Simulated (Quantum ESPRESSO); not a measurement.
# H-GeGe-H chair, 1 layer, stepped through the field along the normal, part 3 of 4

Wanted: a table for H-GeGe-H chair, 1 layer against the field along the normal, and what can be fitted to it.

Quantum ESPRESSO 7.5; plane-wave DFT, PBE, GBRV ultrasoft pseudopotentials.

So far. Step 2 (Relaxing cell and ions of the reference):  The last row is no step: it is a fresh SCF in the final cell with a new plane-wave basis, -1 meV from the row before.

## (5) Bands along a path, 0 V/Å

Bands along a path place the edges.

m0.bands.in

```
&control
  prefix = 'm0.bands'
  outdir = './out'
  pseudo_dir = './pseudo'
  calculation = 'bands'
  tefield = .true.
  dipfield = .true.
/
&system
  ibrav = 0
  nat = 4
  ntyp = 2
  ecutwfc = 40
  ecutrho = 200
  occupations = 'smearing'
  smearing = 'fd'
  degauss = 0.002
  edir = 3
  emaxpos = 0.97
  eopreg = 0.04
  eamp = 0.0
  nbnd = 21
/
&electrons
  conv_thr = 1e-07
  mixing_beta = 0.4
  electron_maxstep = 120
  mixing_mode = 'local-TF'
/
ATOMIC_SPECIES
  H   1.0080  h_pbe_v1.4.uspp.F.UPF
  Ge  72.6300  ge_pbe_v1.4.uspp.F.UPF
CELL_PARAMETERS angstrom
  4.03926046100000 0.00000000000000 0.00000000000000
  -2.01963023100000 3.49810217200000 0.00000000000000
  0.00000000000000 0.00000000000000 20.82000000000000
ATOMIC_POSITIONS crystal
  H   0.666666666700 0.333333333300 0.407720857200
  Ge  0.666666666700 0.333333333300 0.482171817500
  Ge  0.333333333300 0.666666666700 0.517828182500
  H   0.333333333300 0.666666666700 0.592279142800
K_POINTS crystal_b
4
  0.0000000000 0.0000000000 0.0000000000 10
  0.5000000000 0.0000000000 0.0000000000 10
  0.3333333333 0.3333333333 0.0000000000 10
  0.0000000000 0.0000000000 0.0000000000 1
```

Command:

```
$ cp -r out/m0.scf.save out/m0.bands.save
$ cp out/m0.scf.xml out/m0.bands.xml
$ OMP_NUM_THREADS=1 mpirun -n 4 pw.x -nk 4 -in m0.bands.in > m0.bands.out
```

The program printed:

```text
[banner, memory and clock lines left out]
Program PWSCF v.7.5 starts

          URL

     Presently no symmetry can be used with electric field

     Atomic positions and unit cell read from directory:
     ./out/m0.bands.save/

     G-vector sticks info

     bravais-lattice index     =            0
     lattice parameter (alat)  =       7.6331  a.u.
     unit-cell volume          =    1985.2339 (a.u.)^3
     number of atoms/cell      =            4
     number of atomic types    =            2
     number of electrons       =        30.00
     number of Kohn-Sham states=           21
     kinetic-energy cutoff     =      40.0000  Ry
     charge density cutoff     =     200.0000  Ry
     Exchange-correlation=  SLA  PW   PBX  PBC
                           (   1   4   3   4   0   0   0)

     celldm(1)=   7.633096  celldm(2)=   0.000000  celldm(3)=   0.000000
     celldm(4)=   0.000000  celldm(5)=   0.000000  celldm(6)=   0.000000

     crystal axes: (cart. coord. in units of alat)
               a(1) = (   1.000000   0.000000   0.000000 )
               a(2) = (  -0.500000   0.866025   0.000000 )
               a(3) = (   0.000000   0.000000   5.154409 )

     reciprocal axes: (cart. coord. in units 2 pi/alat)
               b(1) = (  1.000000  0.577350 -0.000000 )
               b(2) = (  0.000000  1.154701  0.000000 )
               b(3) = (  0.000000 -0.000000  0.194009 )

     PseudoPot. # 1 for H  read from file:
     ./pseudo/h_pbe_v1.4.uspp.F.UPF
     Pseudo is Ultrasoft, Zval =  1.0
     Generated by new atomic code, or converted to UPF format
     Using radial grid of  615 points,  2 beta functions with:
                l(1) =   0
                l(2) =   0
     Q(r) pseudized with  8 coefficients,  rinner =    0.700

     PseudoPot. # 2 for Ge read from file:
     ./pseudo/ge_pbe_v1.4.uspp.F.UPF
     Pseudo is Ultrasoft + core correction, Zval = 14.0
     Generated by new atomic code, or converted to UPF format
     Using radial grid of  873 points,  6 beta functions with:
                l(1) =   0
                l(2) =   0
                l(3) =   1
                l(4) =   1
                l(5) =   2
                l(6) =   2
     Q(r) pseudized with  8 coefficients,  rinner =    1.400   1.400   1.400
                                                       1.400   1.400

     atomic species   valence    mass     pseudopotential
     H                 1.00     1.00800     H ( 1.00)
     Ge               14.00    72.63000     Ge( 1.00)

     No symmetry found

   Cartesian axes

     site n.     atom                  positions (alat units)
         1        H      tau(   1) = (   0.5000000   0.2886751   2.1015600  )
         2        Ge     tau(   2) = (   0.5000000   0.2886751   2.4853107  )
         3        Ge     tau(   3) = (  -0.0000000   0.5773503   2.6690982  )
         4        H      tau(   4) = (  -0.0000000   0.5773503   3.0528489  )

     number of k points=    31  Fermi-Dirac smearing, width (Ry)=  0.0020
                       cart. coord. in units 2pi/alat
        k(    1) = (   0.0000000   0.0000000   0.0000000), wk =   0.0645161
        k(    2) = (   0.0500000   0.0288675   0.0000000), wk =   0.0645161
        k(    3) = (   0.1000000   0.0577350   0.0000000), wk =   0.0645161
        k(    4) = (   0.1500000   0.0866025   0.0000000), wk =   0.0645161
        k(    5) = (   0.2000000   0.1154701   0.0000000), wk =   0.0645161
        k(    6) = (   0.2500000   0.1443376   0.0000000), wk =   0.0645161
        k(    7) = (   0.3000000   0.1732051   0.0000000), wk =   0.0645161
        k(    8) = (   0.3500000   0.2020726   0.0000000), wk =   0.0645161
        k(    9) = (   0.4000000   0.2309401   0.0000000), wk =   0.0645161
        k(   10) = (   0.4500000   0.2598076   0.0000000), wk =   0.0645161
        k(   11) = (   0.5000000   0.2886751   0.0000000), wk =   0.0645161
        k(   12) = (   0.4833333   0.3175426   0.0000000), wk =   0.0645161
        k(   13) = (   0.4666667   0.3464102   0.0000000), wk =   0.0645161
        k(   14) = (   0.4500000   0.3752777   0.0000000), wk =   0.0645161
        k(   15) = (   0.4333333   0.4041452   0.0000000), wk =   0.0645161
        k(   16) = (   0.4166667   0.4330127   0.0000000), wk =   0.0645161
        k(   17) = (   0.4000000   0.4618802   0.0000000), wk =   0.0645161
        k(   18) = (   0.3833333   0.4907477   0.0000000), wk =   0.0645161
        k(   19) = (   0.3666667   0.5196152   0.0000000), wk =   0.0645161
        k(   20) = (   0.3500000   0.5484828   0.0000000), wk =   0.0645161
        k(   21) = (   0.3333333   0.5773503   0.0000000), wk =   0.0645161
        k(   22) = (   0.3000000   0.5196152   0.0000000), wk =   0.0645161
        k(   23) = (   0.2666667   0.4618802   0.0000000), wk =   0.0645161
        k(   24) = (   0.2333333   0.4041452   0.0000000), wk =   0.0645161
        k(   25) = (   0.2000000   0.3464102   0.0000000), wk =   0.0645161
        k(   26) = (   0.1666667   0.2886751   0.0000000), wk =   0.0645161
        k(   27) = (   0.1333333   0.2309401   0.0000000), wk =   0.0645161
        k(   28) = (   0.1000000   0.1732051   0.0000000), wk =   0.0645161
        k(   29) = (   0.0666667   0.1154701   0.0000000), wk =   0.0645161
        k(   30) = (   0.0333333   0.0577350   0.0000000), wk =   0.0645161
        k(   31) = (   0.0000000   0.0000000   0.0000000), wk =   0.0645161

     Dense  grid:    94761 G-vectors     FFT dimensions: (  36,  36, 180)

     Smooth grid:    68019 G-vectors     FFT dimensions: (  32,  32, 160)

     The potential is recalculated from file :
     ./out/m0.bands.save/charge-density

     negative rho (up, down):  2.087E-04 0.000E+00

     Adding external electric field

     Computed dipole along edir(3) :
        Dipole               -0.0000 Ry au,         -0.0000 Debye
        Dipole field         -0.0000 Ry au,

        Potential amp.        0.0000 Ry
        Total length         37.7703 bohr

     Starting wfcs are   20 randomized atomic wfcs +    1 random wfcs

     Band Structure Calculation
     Davidson diagonalization with overlap

     ethr =  3.33E-10,  avg # of iterations = 37.4

     End of band structure calculation

          k = 0.0000 0.0000 0.0000 (  8545 PWs)   bands (ev):

   -26.8201 -26.8201 -26.7522 -26.7522 -26.7318 -26.6859 -26.5793 -26.5793
   -26.5599 -26.5599 -13.9731  -9.0572  -5.3197  -2.8093  -2.8093  -1.6876
     0.9503   1.3452   1.3452   1.4951   2.1123

          k = 0.0500 0.0289 0.0000 (  8533 PWs)   bands (ev):

   -26.8214 -26.8211 -26.7512 -26.7501 -26.7319 -26.6851 -26.5819 -26.5817
   -26.5582 -26.5577 -13.9472  -9.0580  -5.3210  -3.2279  -2.8692  -1.2891
     0.9761   1.2242   1.4465   1.5908   2.1566

          k = 0.1000 0.0577 0.0000 (  8533 PWs)   bands (ev):

   -26.8250 -26.8235 -26.7495 -26.7446 -26.7316 -26.6828 -26.5875 -26.5869
   -26.5549 -26.5530 -13.8697  -9.0639  -5.3262  -3.9244  -3.0300  -0.7054
     1.0444   1.1181   1.7280   1.7358   2.2684

          k = 0.1500 0.0866 0.0000 (  8509 PWs)   bands (ev):

   -26.8297 -26.8265 -26.7496 -26.7369 -26.7300 -26.6784 -26.5942 -26.5926
   -26.5521 -26.5480 -13.7416  -9.0866  -5.3403  -4.6122  -3.2508  -0.3813
     1.1407   1.2538   1.9490   2.1355   2.4343

          k = 0.2000 0.1155 0.0000 (  8487 PWs)   bands (ev):

   -26.8345 -26.8289 -26.7524 -26.7283 -26.7279 -26.6717 -26.6009 -26.5977
   -26.5507 -26.5434 -13.5647  -9.1461  -5.3947  -5.1965  -3.4922  -0.3852
     1.3063   1.4990   2.2880   2.6030   2.6422

          k = 0.2500 0.1443 0.0000 (  8473 PWs)   bands (ev):

   -26.8390 -26.8303 -26.7571 -26.7267 -26.7197 -26.6626 -26.6071 -26.6014
   -26.5511 -26.5394 -13.3419  -9.2695  -5.7633  -5.3649  -3.7260  -0.5138
     1.4702   1.6314   2.6006   2.7054   3.0559

          k = 0.3000 0.1732 0.0000 (  8473 PWs)   bands (ev):

   -26.8427 -26.8303 -26.7631 -26.7270 -26.7119 -26.6520 -26.6126 -26.6036
   -26.5535 -26.5361 -13.0788  -9.4786  -6.1145  -5.4216  -3.9339  -0.6462
     1.4906   1.7199   2.6820   2.9774   3.4178

          k = 0.3500 0.2021 0.0000 (  8472 PWs)   bands (ev):

   -26.8457 -26.8290 -26.7696 -26.7281 -26.7053 -26.6412 -26.6169 -26.6040
   -26.5576 -26.5336 -12.7857  -9.7697  -6.3254  -5.4853  -4.1043  -0.7452
     1.3330   1.8203   2.8362   3.3454   3.6462

          k = 0.4000 0.2309 0.0000 (  8484 PWs)   bands (ev):

   -26.8478 -26.8268 -26.7758 -26.7294 -26.7004 -26.6322 -26.6201 -26.6022
   -26.5631 -26.5319 -12.4845 -10.1015  -6.4223  -5.5514  -4.2302  -0.8053
     1.1477   1.8674   3.1269   3.7600   3.7769

          k = 0.4500 0.2598 0.0000 (  8464 PWs)   bands (ev):

   -26.8490 -26.8247 -26.7806 -26.7303 -26.6974 -26.6267 -26.6220 -26.5985
   -26.5688 -26.5309 -12.2255 -10.3937  -6.4521  -5.6043  -4.3073  -0.8340
     1.0117   1.8796   3.5182   3.8057   4.2603

          k = 0.5000 0.2887 0.0000 (  8506 PWs)   bands (ev):

   -26.8494 -26.8237 -26.7824 -26.7307 -26.6964 -26.6250 -26.6226 -26.5961
   -26.5717 -26.5305 -12.1127 -10.5202  -6.4564  -5.6250  -4.3332  -0.8419
     0.9624   1.8809   3.8172   3.9731   3.9762

          k = 0.4833 0.3175 0.0000 (  8486 PWs)   bands (ev):

   -26.8507 -26.8224 -26.7825 -26.7300 -26.6963 -26.6257 -26.6229 -26.5961
   -26.5725 -26.5296 -12.1036 -10.5250  -6.4509  -5.6271  -4.3937  -0.7516
     0.9698   1.8868   3.6135   3.9856   4.1412

          k = 0.4667 0.3464 0.0000 (  8480 PWs)   bands (ev):

   -26.8541 -26.8191 -26.7828 -26.7278 -26.6958 -26.6278 -26.6237 -26.5958
   -26.5747 -26.5271 -12.0766 -10.5399  -6.4345  -5.6336  -4.5564  -0.5001
     0.9919   1.9046   3.3303   4.0135   4.3249

          k = 0.4500 0.3753 0.0000 (  8494 PWs)   bands (ev):

   -26.8582 -26.8151 -26.7832 -26.7242 -26.6949 -26.6313 -26.6250 -26.5955
   -26.5774 -26.5237 -12.0317 -10.5661  -6.4074  -5.6446  -4.7812  -0.1289
     1.0284   1.9357   3.0405   4.0598   4.4727

          k = 0.4333 0.4041 0.0000 (  8476 PWs)   bands (ev):

   -26.8624 -26.8110 -26.7838 -26.7193 -26.6938 -26.6361 -26.6268 -26.5950
   -26.5801 -26.5200 -11.9690 -10.6057  -6.3701  -5.6608  -5.0299   0.3189
     1.0788   1.9842   2.7594   4.1237   4.5973

          k = 0.4167 0.4330 0.0000 (  8492 PWs)   bands (ev):

   -26.8662 -26.8071 -26.7846 -26.7132 -26.6923 -26.6422 -26.6288 -26.5945
   -26.5825 -26.5165 -11.8888 -10.6611  -6.3232  -5.6824  -5.2747   0.8005
     1.1423   2.0635   2.4969   4.2038   4.7120

          k = 0.4000 0.4619 0.0000 (  8486 PWs)   bands (ev):

   -26.8695 -26.8037 -26.7857 -26.7063 -26.6906 -26.6491 -26.6311 -26.5939
   -26.5845 -26.5134 -11.7913 -10.7348  -6.2677  -5.7102  -5.4968   1.2175
     1.2507   2.2166   2.2601   4.2964   4.8223

          k = 0.3833 0.4907 0.0000 (  8456 PWs)   bands (ev):

   -26.8722 -26.8006 -26.7870 -26.6989 -26.6886 -26.6566 -26.6335 -26.5932
   -26.5861 -26.5109 -11.6771 -10.8290  -6.2055  -5.7443  -5.6830   1.3023
     1.5616   2.0552   2.5323   4.3904   4.8607

          k = 0.3667 0.5196 0.0000 (  8462 PWs)   bands (ev):

   -26.8741 -26.7979 -26.7886 -26.6914 -26.6863 -26.6644 -26.6358 -26.5924
   -26.5875 -26.5091 -11.5468 -10.9450  -6.1411  -5.8224  -5.7849   1.3919
     1.7026   1.8883   3.0200   4.4469   4.7280

          k = 0.3500 0.5485 0.0000 (  8438 PWs)   bands (ev):

   -26.8752 -26.7953 -26.7905 -26.6845 -26.6838 -26.6721 -26.6375 -26.5914
   -26.5889 -26.5080 -11.4009 -11.0828  -6.0891  -5.8974  -5.8314   1.4734
     1.7478   1.7724   3.5737   4.3945   4.4080

          k = 0.3333 0.5774 0.0000 (  8418 PWs)   bands (ev):

   -26.8756 -26.7928 -26.7928 -26.6818 -26.6790 -26.6790 -26.6383 -26.5902
   -26.5902 -26.5076 -11.2407 -11.2407  -6.0750  -5.8830  -5.8830   1.5091
     1.7422   1.7422   4.0556   4.0556   4.3380

          k = 0.3000 0.5196 0.0000 (  8458 PWs)   bands (ev):

   -26.8742 -26.7984 -26.7878 -26.6933 -26.6752 -26.6750 -26.6347 -26.5932
   -26.5866 -26.5090 -11.6044 -10.8824  -6.0452  -5.9935  -5.7136   1.4714
     1.6397   1.8852   3.4205   3.9251   4.5427

          k = 0.2667 0.4619 0.0000 (  8486 PWs)   bands (ev):

   -26.8702 -26.8052 -26.7823 -26.7041 -26.6794 -26.6696 -26.6269 -26.5969
   -26.5809 -26.5126 -12.0048 -10.4875  -6.0928  -5.9199  -5.4843   1.4710
     1.5030   1.9773   2.9160   3.5196   4.0606

          k = 0.2333 0.4041 0.0000 (  8472 PWs)   bands (ev):

   -26.8644 -26.8124 -26.7759 -26.7121 -26.6877 -26.6650 -26.6197 -26.6010
   -26.5731 -26.5179 -12.4097 -10.0820  -6.1423  -5.7449  -5.1961   1.2874
     1.6093   1.7901   2.6595   3.1220   3.7227

          k = 0.2000 0.3464 0.0000 (  8478 PWs)   bands (ev):

   -26.8573 -26.8189 -26.7689 -26.7183 -26.6975 -26.6629 -26.6141 -26.6040
   -26.5649 -26.5241 -12.7934  -9.7055  -6.0893  -5.5836  -4.8300   1.1197
     1.3895   1.7005   2.5688   2.7802   3.3526

          k = 0.1667 0.2887 0.0000 (  8496 PWs)   bands (ev):

   -26.8494 -26.8237 -26.7616 -26.7235 -26.7078 -26.6647 -26.6090 -26.6043
   -26.5581 -26.5307 -13.1379  -9.4043  -5.8760  -5.4656  -4.3965   0.9587
     0.9856   1.6333   2.4836   2.6074   2.9838

          k = 0.1333 0.2309 0.0000 (  8487 PWs)   bands (ev):

   -26.8414 -26.8262 -26.7549 -26.7290 -26.7177 -26.6701 -26.6034 -26.6011
   -26.5539 -26.5375 -13.4312  -9.2078  -5.4660  -5.3906  -3.9337   0.5296
     0.9055   1.4445   2.2103   2.6759   2.7068

          k = 0.1000 0.1732 0.0000 (  8505 PWs)   bands (ev):

   -26.8337 -26.8261 -26.7500 -26.7356 -26.7261 -26.6765 -26.5968 -26.5954
   -26.5527 -26.5443 -13.6653  -9.1071  -5.3488  -4.8682  -3.4922   0.0703
     0.9066   1.2449   1.9678   2.4875   2.6050

          k = 0.0667 0.1155 0.0000 (  8525 PWs)   bands (ev):

   -26.8268 -26.8240 -26.7488 -26.7431 -26.7309 -26.6817 -26.5895 -26.5887
   -26.5544 -26.5510 -13.8354  -9.0683  -5.3290  -4.1287  -3.1282  -0.4943
     1.0087   1.0854   1.7697   1.9253   2.3073

          k = 0.0333 0.0577 0.0000 (  8545 PWs)   bands (ev):

   -26.8219 -26.8213 -26.7508 -26.7495 -26.7319 -26.6849 -26.5826 -26.5823
   -26.5577 -26.5570 -13.9386  -9.0584  -5.3215  -3.3291  -2.8910  -1.1929
     0.9847   1.1937   1.4859   1.6099   2.1701

          k = 0.0000 0.0000 0.0000 (  8545 PWs)   bands (ev):

   -26.8201 -26.8201 -26.7522 -26.7522 -26.7318 -26.6859 -26.5793 -26.5793
   -26.5599 -26.5599 -13.9731  -9.0572  -5.3197  -2.8093  -2.8093  -1.6876
     0.9503   1.3452   1.3452   1.4951   2.1123

     XML data file, pseudopotentials, collected wavefunctions

                                        0.00s GPU  (     314 calls)
```

Elapsed: 9.5 s, on 4 MPI ranks of AMD EPYC 9R14 (Zen 4), shared host; peak memory 0.39 GiB.

Band numbers count within the set of bands kept for display. Electronic bands along the path, in eV, zero at the highest filled level of the SCF mesh; v1 is the highest filled band, c1 the lowest empty one:

```csv
point,v4,v3,v2,v1,c1,c2,c3,c4
Γ,-6.25,-2.51,0.00,0.00,1.12,3.76,4.15,4.15
halfway,-6.46,-2.95,-2.56,-0.92,2.30,4.28,4.44,5.41
M,-7.71,-3.65,-2.82,-1.52,1.97,3.77,4.69,6.63
halfway,-7.85,-3.51,-2.87,-2.47,3.61,3.95,4.87,5.31
K,-8.43,-3.27,-3.07,-3.07,4.32,4.55,4.55,6.86
halfway,-6.59,-3.07,-2.66,-1.59,3.77,3.79,4.44,5.29
Γ,-6.25,-2.51,0.00,0.00,1.12,3.76,4.15,4.15
```

The electronic bands as a text plot (rows in eV, shown from -8.0 to 4.9 only):

```
    4.7 |+++++++  ++++++++++++++++++ +++++++++++++++++   ++++++++
    4.1 |+++++++++++++++++        ++++++++++++++++++  +++++++++++
    3.6 |+++              ++++++++ +                +++++++++++++
    3.0 |                         +                      ++
    2.5 |     ++++++           +++                         ++
    2.0 |   ++      +++++++++++
    1.4 | ++                                                 +++
    0.9 |+                                                      +
    0.3 |
   -0.2 |*******                                           ******
   -0.7 |       ****                                     **  ***
   -1.3 |   **      **********                        ***  **
   -1.8 |     **              ****                ****   **
   -2.3 |*************            **           ***    ***********
   -2.9 |         **  ***********************************
   -3.4 |           ********************************
   -4.0 |
   -4.5 |
   -5.0 |
   -5.6 |
   -6.1 |*********                                       ********
   -6.7 |         ****                            *******
   -7.2 |             ****                     ***
   -7.7 |                 ***********        **
         Γ                   M           K                      Γ
```

Along this path the valence top lies at Γ and the conduction bottom at Γ.

## (6) Ground state, 0.05 V/Å

m1.scf.in

```
&control
  prefix = 'm1.scf'
  outdir = './out'
  pseudo_dir = './pseudo'
  calculation = 'scf'
  tprnfor = .true.
  tefield = .true.
  dipfield = .true.
/
&system
  ibrav = 0
  nat = 4
  ntyp = 2
  ecutwfc = 40
  ecutrho = 200
  occupations = 'smearing'
  smearing = 'fd'
  degauss = 0.002
  edir = 3
  emaxpos = 0.97
  eopreg = 0.04
  eamp = 0.00097235
  nbnd = 21
/
&electrons
  conv_thr = 1e-09
  mixing_beta = 0.4
  electron_maxstep = 120
  mixing_mode = 'plain'
  startingpot = 'file'
/
ATOMIC_SPECIES
  H   1.0080  h_pbe_v1.4.uspp.F.UPF
  Ge  72.6300  ge_pbe_v1.4.uspp.F.UPF
CELL_PARAMETERS angstrom
  4.03926046100000 0.00000000000000 0.00000000000000
  -2.01963023100000 3.49810217200000 0.00000000000000
  0.00000000000000 0.00000000000000 20.82000000000000
ATOMIC_POSITIONS crystal
  H   0.666666666700 0.333333333300 0.407720857200
  Ge  0.666666666700 0.333333333300 0.482171817500
  Ge  0.333333333300 0.666666666700 0.517828182500
  H   0.333333333300 0.666666666700 0.592279142800
K_POINTS automatic
  6 6 1 0 0 0
```

Command:

```
$ cp -r out/m0.scf.save out/m1.scf.save
$ OMP_NUM_THREADS=1 mpirun -n 4 pw.x -nk 2 -in m1.scf.in > m1.scf.out
```

The program printed:

```text
[banner, memory and clock lines left out]
Program PWSCF v.7.5 starts
[...]
number of electrons       =        30.00
     number of Kohn-Sham states=           21
     kinetic-energy cutoff     =      40.0000  Ry
     charge density cutoff     =     200.0000  Ry
[...]
number of k points=    20  Fermi-Dirac smearing, width (Ry)=  0.0020
[...]
Dense  grid:    94761 G-vectors     FFT dimensions: (  36,  36, 180)
[...]
The initial density is read from file :
[...]
negative rho (up, down):  2.087E-04 0.000E+00
[...]
Starting wfcs are   20 randomized atomic wfcs +    1 random wfcs
[...]
negative rho (up, down):  2.086E-04 0.000E+00
[...]
estimated scf accuracy    <       0.00046899 Ry
[...]
negative rho (up, down):  2.086E-04 0.000E+00
[...]
estimated scf accuracy    <       0.00042664 Ry
[...]
negative rho (up, down):  2.086E-04 0.000E+00
[...]
estimated scf accuracy    <       0.00000039 Ry
[...]
negative rho (up, down):  2.086E-04 0.000E+00
[...]
estimated scf accuracy    <       0.00000005 Ry
[...]
negative rho (up, down):  2.086E-04 0.000E+00
[...]
estimated scf accuracy    <          3.3E-09 Ry
[...]
negative rho (up, down):  2.086E-04 0.000E+00
[...]
Computed dipole along edir(3) :
        Dipole                0.0282 Ry au,          0.0716 Debye
        Dipole field          0.0002 Ry au,
        E field amplitude [Ha a.u.]:  9.7235E-04
        Potential amp.        0.0600 Ry
        Total length         37.7703 bohr
[...]
the Fermi energy is    -2.2371 ev
!    total energy              =    -429.60280912 Ry
     estimated scf accuracy    <          3.7E-10 Ry
     smearing contrib. (-TS)   =      -0.00000000 Ry
     internal energy E=F+TS    =    -429.60280912 Ry
[...]
one-electron contribution =   -1408.24753406 Ry
     hartree contribution      =     719.61560781 Ry
     xc contribution           =    -117.96353377 Ry
     ewald contribution        =     376.99270064 Ry
     electric field correction =      -0.00004974 Ry
     convergence has been achieved in   6 iterations
     negative rho (up, down):  2.086E-04 0.000E+00
[...]
Total force =     0.001099     Total SCF correction =     0.000068
[...]
```

Elapsed: 8.1 s, on 4 MPI ranks; peak memory 0.38 GiB.

This step gave:

| Quantity | Value |
| --- | --- |
| free energy | -5845.0440 eV |
| Fermi energy | -2.237 eV |
| dipole along the normal | 0.01491 e·Å |
| valence top, on the run's zero | -2.801 eV |
| conduction bottom, on the run's zero | -1.679 eV |

[end of part 3 of 4]

[Logs are printed without paths, hosts, clocks, repeated set-up lines and the standing remarks that a program may print on its own settings, such as how far it seeks lower states.]

[Hosts, paths, dates, database ids (printed as entryN), source tags and the programs' standing remarks are cut or masked in the printed files.]

[Maps of the electrostatic potential energy from the unnamed code leave out the sawtooth potential of an applied field or a dipole correction, so their vacuum need not be flat; planar profiles and work functions include it.]
